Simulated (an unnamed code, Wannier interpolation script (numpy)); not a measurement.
# honeycomb Sn sheet capped with Br on both sides: intrinsic spin Hall effect

Wanted: a Wannier model of honeycomb Sn sheet capped with Br on both sides with spin–orbit coupling and its spin Hall conductivity.

Main program and level: unnamed code; PBE, plane waves, spinors with spin–orbit coupling; Wannier interpolation.

## (1) The starting structure

The cell holds 4 atoms: 2 Sn and 2 Br. Cell: a = 5.021 Å, b = 5.021 Å, c = 18.680 Å, α = 90.0°, β = 90.0°, γ = 120.0°. own sheet built from covalent radii, 13 A of vacuum; start for a relaxation. Vacuum lies along c.

 

## (2) Coarse relaxation

The built sheet is only a guess, so atoms and in-plane cell are relaxed first, cheaply: no spin–orbit coupling and a coarse mesh. The height of the cell is held.

input.yaml reads:

```yaml
crystal:
  lattice:
    - [5.020776, 0.0, 0.0]
    - [-2.510388, 4.348119, 0.0]
    - [0.0, 0.0, 18.68]
  atoms:
    - { symbol: Sn, position: [0.33333333, 0.66666667, 0.5133833] }
    - { symbol: Sn, position: [0.66666667, 0.33333333, 0.4866167] }
    - { symbol: Br, position: [0.33333333, 0.66666667, 0.65203426] }
    - { symbol: Br, position: [0.66666667, 0.33333333, 0.34796574] }
kpoints:
  mp_grid: { grid: [4, 4, 1] }
scf:
  occupations: { method: fermi_dirac, width: 0.05 }
  max_iter: 100
hamiltonian:
  xc: pbe
relax:
  adjacent_minimum: "off"
  f_tol: 0.05
  max_steps: 40
  cell: { fix: [c, alpha, beta] }
```

Run with:

```bash
$ dft run input.yaml --threads 4 --pin off --max-ram 10240MiB --backend cpu --events-out ev --progress --plain --runs-dir out
```

Numbers of over 12 decimals in the logs are rounded to 6 here.

Log:

```text
Engine: dft, x86_64-unknown-linux-gnu
Pseudopotentials: kind: paw
Pseudopotential: Sn, paw, valence charge 14, recommended cutoff 420 eV (normal), Sn.paw
Pseudopotential: Br, paw, valence charge 7, recommended cutoff 420 eV (normal), Br.paw
Functional definition: PBE
  parameter kappa = 0.804
  parameter beta = 0.066725
  exchange = pbe_x(kappa = kappa, mu = beta*pi^2/3)
[...]
cell:  # Å, volume = 400.8236 Å³
    - [4.977633, 0.0, 0]
    - [-2.488817, 4.310757, 0]
    - [0, 0, 18.68]
  atoms:
    - { symbol: Sn, position: [0.333333, 0.666667, 0.517829] }
    - { symbol: Sn, position: [0.666667, 0.333333, 0.482171] }
    - { symbol: Br, position: [0.333333, 0.666667, 0.653427] }
    - { symbol: Br, position: [0.666667, 0.333333, 0.346573] }
[key lines of the parts left out:]
SCF converged after 6 iterations
Free energy (F): -17616.485476 eV
Fermi energy:    -2.378052 eV
P = ⅓ Tr σ = -0.0235 GPa (-0.235 kbar)
```

Run time: 3.6 s. Hardware: 4 threads of AMD EPYC 9R14 (Zen 4), shared host; peak memory 0.68 GiB.

The steps of the relaxation:

```tsv
step	energy less that of the first step (eV)	largest force component (eV/Å)	pressure (GPa)	volume (Å³)
1	0.0000	0.6415	-0.27	407.80
2	0.0172	0.5046	-0.27	404.92
3	-0.0431	0.0962	0.03	404.23
4	-0.0454	0.0201	-0.05	401.97
5	-0.0459	0.0057	-0.02	400.82
6*	-0.0456	0.0056	-0.02	400.82
```

Relaxation steps marked * repeat the geometry before them on a plane-wave basis chosen anew for their cell, so energy and pressure can jump there. Relaxation step 2 was tried and not accepted.

Forces are held to the 12 operations that the run works with; a distortion that breaks them can't arise in this run.

```tsv
cell as run	before	after	change
a (Å)	5.021	4.978	-0.9 %
b (Å)	5.021	4.978	-0.9 %
```

The atoms that moved most (Å, along periodic axes as changes of fractional coordinates times the final cell, across vacuum about the mean position):

```tsv
atom	dx	dy	dz	length
Sn1	0.000	0.000	0.083	0.083
Sn2	0.000	0.000	-0.083	0.083
Br4	0.000	0.000	-0.026	0.026
Br3	0.000	0.000	0.026	0.026
```

Final coordinates:

```xyz
4
Lattice="4.9776 0.0000 0.0000 -2.4888 4.3108 0.0000 0.0000 0.0000 18.6800" Properties=species:S:1:pos:R:3
Sn    0.0000    2.8738    9.6730
Sn    2.4888    1.4369    9.0070
Br    0.0000    2.8738   12.2060
Br    2.4888    1.4369    6.4740
```

## (3) Relaxation

A finer mesh and a tighter force limit carry the relaxation on; a new start also renews the basis for the changed cell.

input.yaml reads:

```yaml
crystal:
  lattice:
    - [4.9776332788, 0.0, 0.0]
    - [-2.4888166394, 4.3107568701, 0.0]
    - [0.0, 0.0, 18.68]
  atoms:
    - { symbol: Sn, position: [0.3333333333, 0.6666666667, 0.5178290974] }
    - { symbol: Sn, position: [0.6666666667, 0.3333333333, 0.4821709026] }
    - { symbol: Br, position: [0.3333333333, 0.6666666667, 0.6534268247] }
    - { symbol: Br, position: [0.6666666667, 0.3333333333, 0.3465731753] }
kpoints:
  mp_grid: { grid: [6, 6, 1] }
scf:
  occupations: { method: fermi_dirac, width: 0.05 }
  max_iter: 100
hamiltonian:
  xc: pbe
relax:
  adjacent_minimum: "off"
  f_tol: 0.01
  max_steps: 60
  cell: { fix: [c, alpha, beta] }
```

Log:

```text
[...]
Crystal: 4 atoms, lattice volume = 400.824 Å³
Basis set: ecut = 420 eV, 7833 PW (Γ), exchange–correlation on 72×72×250 points (8 copies of the dense FFT grid, shifted against one another)
Bands: 26, of which v1, the nominal top of the filled ones, is band 21 counted from 1 (20 counted from 0)
Symmetry: 12 space group operations
[...]
k-points: 7 of 36
[...]
--- Relaxed structure (5 steps of the walk, 4 accepted, 1 SCFs on fresh bases) ---
[...]
cell:  # Å, volume = 393.1731 Å³
    - [4.929901, 0.0, 0]
    - [-2.464950, 4.269419, 0]
    - [0, 0, 18.68]
  atoms:
    - { symbol: Sn, position: [0.333333, 0.666667, 0.518704] }
    - { symbol: Sn, position: [0.666667, 0.333333, 0.481296] }
    - { symbol: Br, position: [0.333333, 0.666667, 0.654102] }
    - { symbol: Br, position: [0.666667, 0.333333, 0.345898] }
[key lines of the parts left out:]
SCF converged after 5 iterations
Free energy (F): -17616.534193 eV
Fermi energy:    -2.293005 eV
P = ⅓ Tr σ = -0.0011 GPa (-0.011 kbar)
```

Wall time 4.6 s (4 threads); peak memory 0.76 GiB; 16 s of CPU time.

Relaxation path:

```tsv
step	energy less that of the first step (eV)	largest force component (eV/Å)	pressure (GPa)	volume (Å³)
1	0.0000	0.0404	-0.09	400.82
2	0.0033	0.1280	-0.14	396.25
3	-0.0029	0.0538	-0.02	396.19
4	-0.0038	0.0105	-0.02	393.53
5	-0.0039	0.0004	0.00	393.17
6*	-0.0035	0.0006	0.00	393.17
```

Relaxation steps marked * repeat the geometry before them on a plane-wave basis chosen anew for their cell, so energy and pressure can jump there. Relaxation step 2 was tried and not accepted.

The run keeps the 12 symmetry operations that it works with, so distortions that break them were not tested.

```tsv
cell as run	before	after	change
a (Å)	4.978	4.930	-1.0 %
b (Å)	4.978	4.930	-1.0 %
```

The atoms that moved most (Å, along periodic axes as changes of fractional coordinates times the final cell, across vacuum about the mean position):

```tsv
atom	dx	dy	dz	length
Sn2	0.000	0.000	-0.016	0.016
Sn1	0.000	0.000	0.016	0.016
Br3	0.000	0.000	0.013	0.013
Br4	0.000	0.000	-0.013	0.013
```

Final coordinates:

```xyz
4
Lattice="4.9299 0.0000 0.0000 -2.4650 4.2694 0.0000 0.0000 0.0000 18.6800" Properties=species:S:1:pos:R:3
Sn    0.0000    2.8463    9.6894
Sn    2.4650    1.4231    8.9906
Br    0.0000    2.8463   12.2186
Br    2.4650    1.4231    6.4614
```

The relaxations use PAW potentials, the runs below norm-conserving ones.

## (4) Self-consistent run

A spin Hall current needs spin–orbit coupling here, so the states are spinors from the start. The run fixes the density and the energy scale for the windows of the Wannier step. A path through the zone is solved too, as a test for the model.

input.yaml reads:

```yaml
crystal:
  lattice:
    - [4.9299006219, 0.0, 0.0]
    - [-2.4649503109, 4.2694191767, 0.0]
    - [0.0, 0.0, 18.68]
  atoms:
    - { symbol: Sn, position: [0.3333333333, 0.6666666667, 0.51870388] }
    - { symbol: Sn, position: [0.6666666667, 0.3333333333, 0.48129612] }
    - { symbol: Br, position: [0.3333333333, 0.6666666667, 0.6541015123] }
    - { symbol: Br, position: [0.6666666667, 0.3333333333, 0.3458984877] }
kpoints:
  mp_grid: { grid: [5, 5, 1] }
  band_path:
    path:
      - [0.0, 0.0, 0.0]
      - [0.5, 0.0, 0.0]
      - [0.3333333333, 0.3333333333, 0.0]
      - [0.0, 0.0, 0.0]
    npoints: 15
scf:
  occupations: { method: fermi_dirac, width: 0.05 }
  n_extra_bands: 12
  max_iter: 120
hamiltonian:
  xc: pbe
  pseudopotentials: { kind: nc_fr }
magnetization:
  noncollinear: true
  spin_orbit: true
basis:
  ecutwfc: "550 eV"
output:
  write_bands: true
  eigenvalues: true
checkpoint:
  write: ck
```

Log:

```text
Warning: basis.ecutwfc = 550 eV is below the records' recommended 979.609905 eV, and the density's cutoff is lower with it unless basis.ecutrho_ratio is high enough to keep the records' density cutoff: compare with a run at a higher cutoff
[...]
non-collinear run that drives no moment, with spin-orbit: no starting moment large enough to seed its density (crystal.atoms[].spin), no starting occupations that ask for one, no magnetisation constraint and no magnetic field, so the semilocal B_xc is pinned to zero
Crystal: 4 atoms, lattice volume = 393.173 Å³
Basis set: ecut = 550 eV, 11579 PW (Γ)
Bands: 54, of which v1, the nominal top of the filled ones, is band 42 counted from 1 (41 counted from 0)
Symmetry: 12 space group operations + 12 with time reversal
[...]
k-points: 5 of 25
Projection manifold: j_resolved (fully-relativistic pseudo-atomic orbitals)
[...]
SCF iter   1: F=—  HF=-5129.606061 eV  |F-HF|=—  |Δ(HF+E_count)|=         —  Δρ=3.88e-2  dr2=3.22e0  dr2_m=0.00e0 (ungated)  ethr=3.10e-3  |M|=0.00e0 ∫|m|=0.00e0 μB  |m|>n=0.0e0 m-floor=0.0e0 τ_xc=0.0e0  β_m=0.30  ⟨swp⟩=11.6  Hψ=825  notcnv=0  defer=4
[...]
spin=Noncollinear: Resta preconditioning applied to the charge; magnetization (m_x, m_y, m_z) channels mix plain (no charge-response kernel on spin).
SCF iter   2: F=—  HF=-5128.799561 eV  |F-HF|=—  |Δ(HF+E_count)|=   8.06e-1  Δρ=2.51e-2  dr2=9.26e-1  dr2_m=0.00e0 (ungated)  ethr=3.10e-3  |M|=0.00e0 ∫|m|=0.00e0 μB  |m|>n=0.0e0 m-floor=0.0e0 τ_xc=0.0e0  β_m=0.47  ⟨swp⟩=4.0  Hψ=296  notcnv=0  defer=24
[...]
SCF iter   9: F=-5128.538059 eV  HF=-5128.538059 eV  |F-HF|=2.21e-9  |Δ(HF+E_count)|=   3.74e-8  Δρ=6.38e-7  dr2=2.33e-9  dr2_m=0.00e0 (ungated)  ethr=2.38e-10  |M|=0.00e0 ∫|m|=0.00e0 μB  |m|>n=0.0e0 m-floor=0.0e0 τ_xc=0.0e0  ⟨swp⟩=2.0  Hψ=260  notcnv=0
SCF 1 converged in 9 iterations: F = -5128.538059 eV  dr2 = 2.33e-9
NSCF: frozen V_eff on 46 k-points
SCF converged after 9 iterations
Magnetization: |M| = 0.0000 μB,  M = (+0.0000, +0.0000, +0.0000) μB
Absolute magnetization: 0.0000 μB (∫|m|)
  site 0: m = (+0.0000, +0.0000, +0.0000) μB, |m| = 0.0000 μB  (R = 1.04 Å)
  site 1: m = (+0.0000, +0.0000, +0.0000) μB, |m| = 0.0000 μB  (R = 1.04 Å)
  site 2: m = (+0.0000, +0.0000, +0.0000) μB, |m| = 0.0000 μB  (R = 1.04 Å)
  site 3: m = (+0.0000, +0.0000, +0.0000) μB, |m| = 0.0000 μB  (R = 1.04 Å)
Free energy (F): -5128.538059 eV
[...]
Internal energy: -5128.537001 eV  (E = F + TS)
E sigma→0 (E₀):  -5128.537530 eV
Entropy (-TS):   -0.001057 eV (-0.264 meV/atom)
Fermi energy:    -2.238582 eV
[...]
--- Band table (eV; the first three rows and the last of 5) ---
  k-point 0: bands = [... 38 lower, -2.9778, -2.9778, -2.4525, -2.4525, -2.0539, -2.0539, -0.4181, -0.4181, ... 8 higher]
  k-point 1: bands = [... 38 lower, -3.6116, -3.6116, -2.5557, -2.5557, -1.1349, -1.1349, -0.1531, -0.1531, ... 8 higher]
  k-point 2: bands = [... 38 lower, -3.8302, -3.8302, -2.8527, -2.8527, -1.1145, -1.1145, 0.4000, 0.4000, ... 8 higher]
  k-point 4: bands = [... 38 lower, -3.8548, -3.8548, -3.2559, -3.2559, 0.1274, 0.1274, 0.8896, 0.8896, ... 8 higher]
```

The job ended after 33 s (4 threads; peak memory 2.5 GiB; 2.1 min of CPU time).

This step gave:

* Fermi energy: -2.239 eV
* gap, the smaller of mesh and path: 0.306 eV

The run, held to time reversal, converged; its Fermi energy lies at -2.24 eV on this program's zero.

The cutoff lies under the one recommended for these potentials, to save time; total energies need not be converged at it.

## (5) Topological invariants

The run restarts from the converged density, follows the filled states over planes of the zone, and reads parities where the symmetry of the state allows it.

input.yaml, the sections that differ from step 4:

```yaml
kpoints:
  mp_grid: { grid: [5, 5, 1] }
checkpoint:
  read: ck
output:
  topological_invariants: true
# crystal, scf, hamiltonian, magnetization, basis: as in step 4
```

Log:

```text
[...]
Crystal: 4 atoms, lattice volume = 393.173 Å³
Basis set: ecut = 550 eV, 11579 PW (Γ)
Bands: 54, of which v1, the nominal top of the filled ones, is band 42 counted from 1 (41 counted from 0)
Symmetry: 12 space group operations + 12 with time reversal
[...]
k-points: 5 of 25
[...]
--- Topological invariants of the lowest 42 bands, as many as the electrons (of this functional, at the state reached) ---
  two sampled axes: the sheet's index is ν = 1
  bands 42 and 43 are separated throughout the plane, as estimated from the states at the SCF's k-points
  smallest direct gap kept (no minimum is searched for): 0.3885 eV, known to 4.0e-3 eV, at k = (0.0250, 0.9750, 0.0000) in reciprocal vectors
  plane       ν
  k3 = 0      1
[key lines of the parts left out:]
Converged-ψ floor refinement (derivative, response, wavefunction or occupation consumer): ⟨swp⟩=6.4  Hψ=1128  notcnv=0
SCF converged after 3 iterations
Magnetization: |M| = 0.0000 μB,  M = (+0.0000, +0.0000, +0.0000) μB
Free energy (F): -5128.538059 eV
Fermi energy:    -2.238566 eV
```

Elapsed: 23 s, on 4 threads; peak memory 1.9 GiB.

Planes of the zone:

```tsv
normal	place	result
b3	centre	ν = 1
```

Odd-parity filled bands at the time-reversal-invariant points:

```tsv
k	odd bands
(0.0, 0.0, 0.0)	20
(0.0, 0.5, 0.0)	22
(0.5, 0.0, 0.0)	22
(0.5, 0.5, 0.0)	22
```

The Z₂ index is 1: the filled bands are those of a quantum spin Hall system, with protected edge states across the direct gap.

## (6) Overlaps and projections

The dense sums are done on a tight-binding model made from this coarse mesh. The frozen window covers the Fermi energy, where the model has to be best; the outer window reaches high to give the trial orbitals states to project on.

Trial orbitals: Sn 5s, Sn 5p, Br 4s and Br 4p (32 spinor functions). The windows are counted from -2.21 eV, midway between the highest filled and the lowest empty state of the run before: outer to 11.0 eV above it, frozen to 3.1 eV.

Edit input.yaml of step 5 so:

```diff
@@ -26,3 +26,20 @@
   read: ck
+  post_process_only: true
 output:
-  topological_invariants: true
+  wannier:
+    kmesh: [3, 3, 1]
+    projections:
+      - { species: Sn, l: s, shell: 5 }
+      - { species: Sn, l: p, shell: 5 }
+      - { species: Br, l: s, shell: 4 }
+      - { species: Br, l: p, shell: 4 }
+    seedname: w
+    disentanglement:
+      window: [-16.6, 8.76]
+      frozen_window: [-16.6, 0.95]
+      conv_tol: 1.0e-07
+      mix: 0.5
+    minimise: true
+    conv_tol: 1.0e-05
+    max_iter: 1500
+    write_tb: true
```

Log:

```text
[...]
Crystal: 4 atoms, lattice volume = 393.173 Å³
Basis set: ecut = 550 eV, 11579 PW (Γ)
Bands: 54, of which v1, the nominal top of the filled ones, is band 42 counted from 1 (41 counted from 0)
Symmetry: 12 space group operations + 12 with time reversal
[...]
k-points: 5 of 25
Projection manifold: j_resolved (fully-relativistic pseudo-atomic orbitals)
[...]
SCF 1: post-processed at a frozen density
[...]
WARN: eigensolver did not converge in 4 slots of this pass, the one above among them; of largest residual over every band (k=4): 2 band(s) unlocked (lowest unlocked band 52, counted from 0; max residual 9.76e-4 eV among the unlocked bands, 9.76e-4 eV over every band); of lowest unlocked band (k=0): band 50
the Wannier pass solved 5 of the 9 points of its mesh, and has the states at the others by symmetry: states obtained by the crystal's operations at points that were solved too leave a residual of 1.51e-13 eV (read by the count's bands and the next), within 1.11e-5 eV
[...]
post-processed at a frozen density (a non-self-consistent diagonalisation pass)
Frozen density: held to its close (this run's Kohn–Sham map moves it by 1.005 times the closing residual that it is held to, a close tighter than 2.5e-8 e/Å³ being held as that figure; up to 4 times is held)
Magnetization: |M| = 0.0000 μB,  M = (+0.0000, +0.0000, +0.0000) μB
Absolute magnetization: 0.0000 μB (∫|m|)
  site 0: m = (+0.0000, +0.0000, +0.0000) μB, |m| = 0.0000 μB  (R = 1.04 Å)
  site 1: m = (+0.0000, +0.0000, +0.0000) μB, |m| = 0.0000 μB  (R = 1.04 Å)
  site 2: m = (+0.0000, +0.0000, +0.0000) μB, |m| = 0.0000 μB  (R = 1.04 Å)
  site 3: m = (+0.0000, +0.0000, +0.0000) μB, |m| = 0.0000 μB  (R = 1.04 Å)
Free energy (F): -5128.538059 eV
[...]
Internal energy: -5128.537001 eV  (E = F + TS)
E sigma→0 (E₀):  -5128.537530 eV
Entropy (-TS):   -0.001057 eV (-0.264 meV/atom)
Fermi energy:    -2.238582 eV
[...]
--- Band table (eV; the first three rows and the last of 5) ---
  k-point 0: bands = [... 38 lower, -2.9778, -2.9778, -2.4525, -2.4525, -2.0539, -2.0539, -0.4181, -0.4181, ... 8 higher]
  k-point 1: bands = [... 38 lower, -3.6116, -3.6116, -2.5557, -2.5557, -1.1349, -1.1349, -0.1531, -0.1531, ... 8 higher]
  k-point 2: bands = [... 38 lower, -3.8302, -3.8302, -2.8527, -2.8527, -1.1145, -1.1145, 0.4000, 0.4000, ... 8 higher]
  k-point 4: bands = [... 38 lower, -3.8548, -3.8548, -3.2559, -3.2559, 0.1274, 0.1274, 0.8896, 0.8896, ... 8 higher]
Wannier search: line search 1 of at most 1500: gauge-dependent spread (as the search counts it) 19.1340761 Å², largest recent change 3.7e0 Å² and fall left 4.9e-2 Å² against conv_tol 1.0e-5 Å², 0 stops escaped
WARN: <dir> 180 periodic images of 156 elements of H(R) lie 4.88e-4 to 1.95e-3 Å beyond their element's nearest image, near the 9.77e-4 Å window within which an element is shared among its images; whether they share it moves the interpolated H(k) by 3.5e-2 eV (Frobenius norm, root mean square over the Brillouin zone); at the model's own mesh points H(k) does not change
```

Run time: 52 s. Hardware: 4 threads; peak memory 2.6 GiB.

Read from the output:

| Item | Value |
| --- | --- |
| gauge-invariant spread | 41.89 Å² |
| total spread | 50.23 Å² |
| line searches of the spread | 34 |
| subspace iterations | 41 |
| mean miss of frozen states between mesh points | 0.01346 eV |

The run warns that some states missed the solver's threshold; the test on the path below shows whether that reached the model.

[end of part 1 of 2]

[Logs and program files are shortened in this print: banners, set-up blocks, solver, clock and traceback lines can be left out without a mark of their own.]

[Logs are printed without paths, hosts, clocks, repeated set-up lines and the standing remarks that a program may print on its own settings, such as how far it seeks lower states.]

[Hosts, paths, dates, database ids (printed as entryN), source tags and the programs' standing remarks are cut or masked in the printed files.]

[Where a cell is said to come from a database of computed structures, the database is the Materials Project.]

[Lattice constants of own cells that a recipe calls measured were typed without a cited source.]
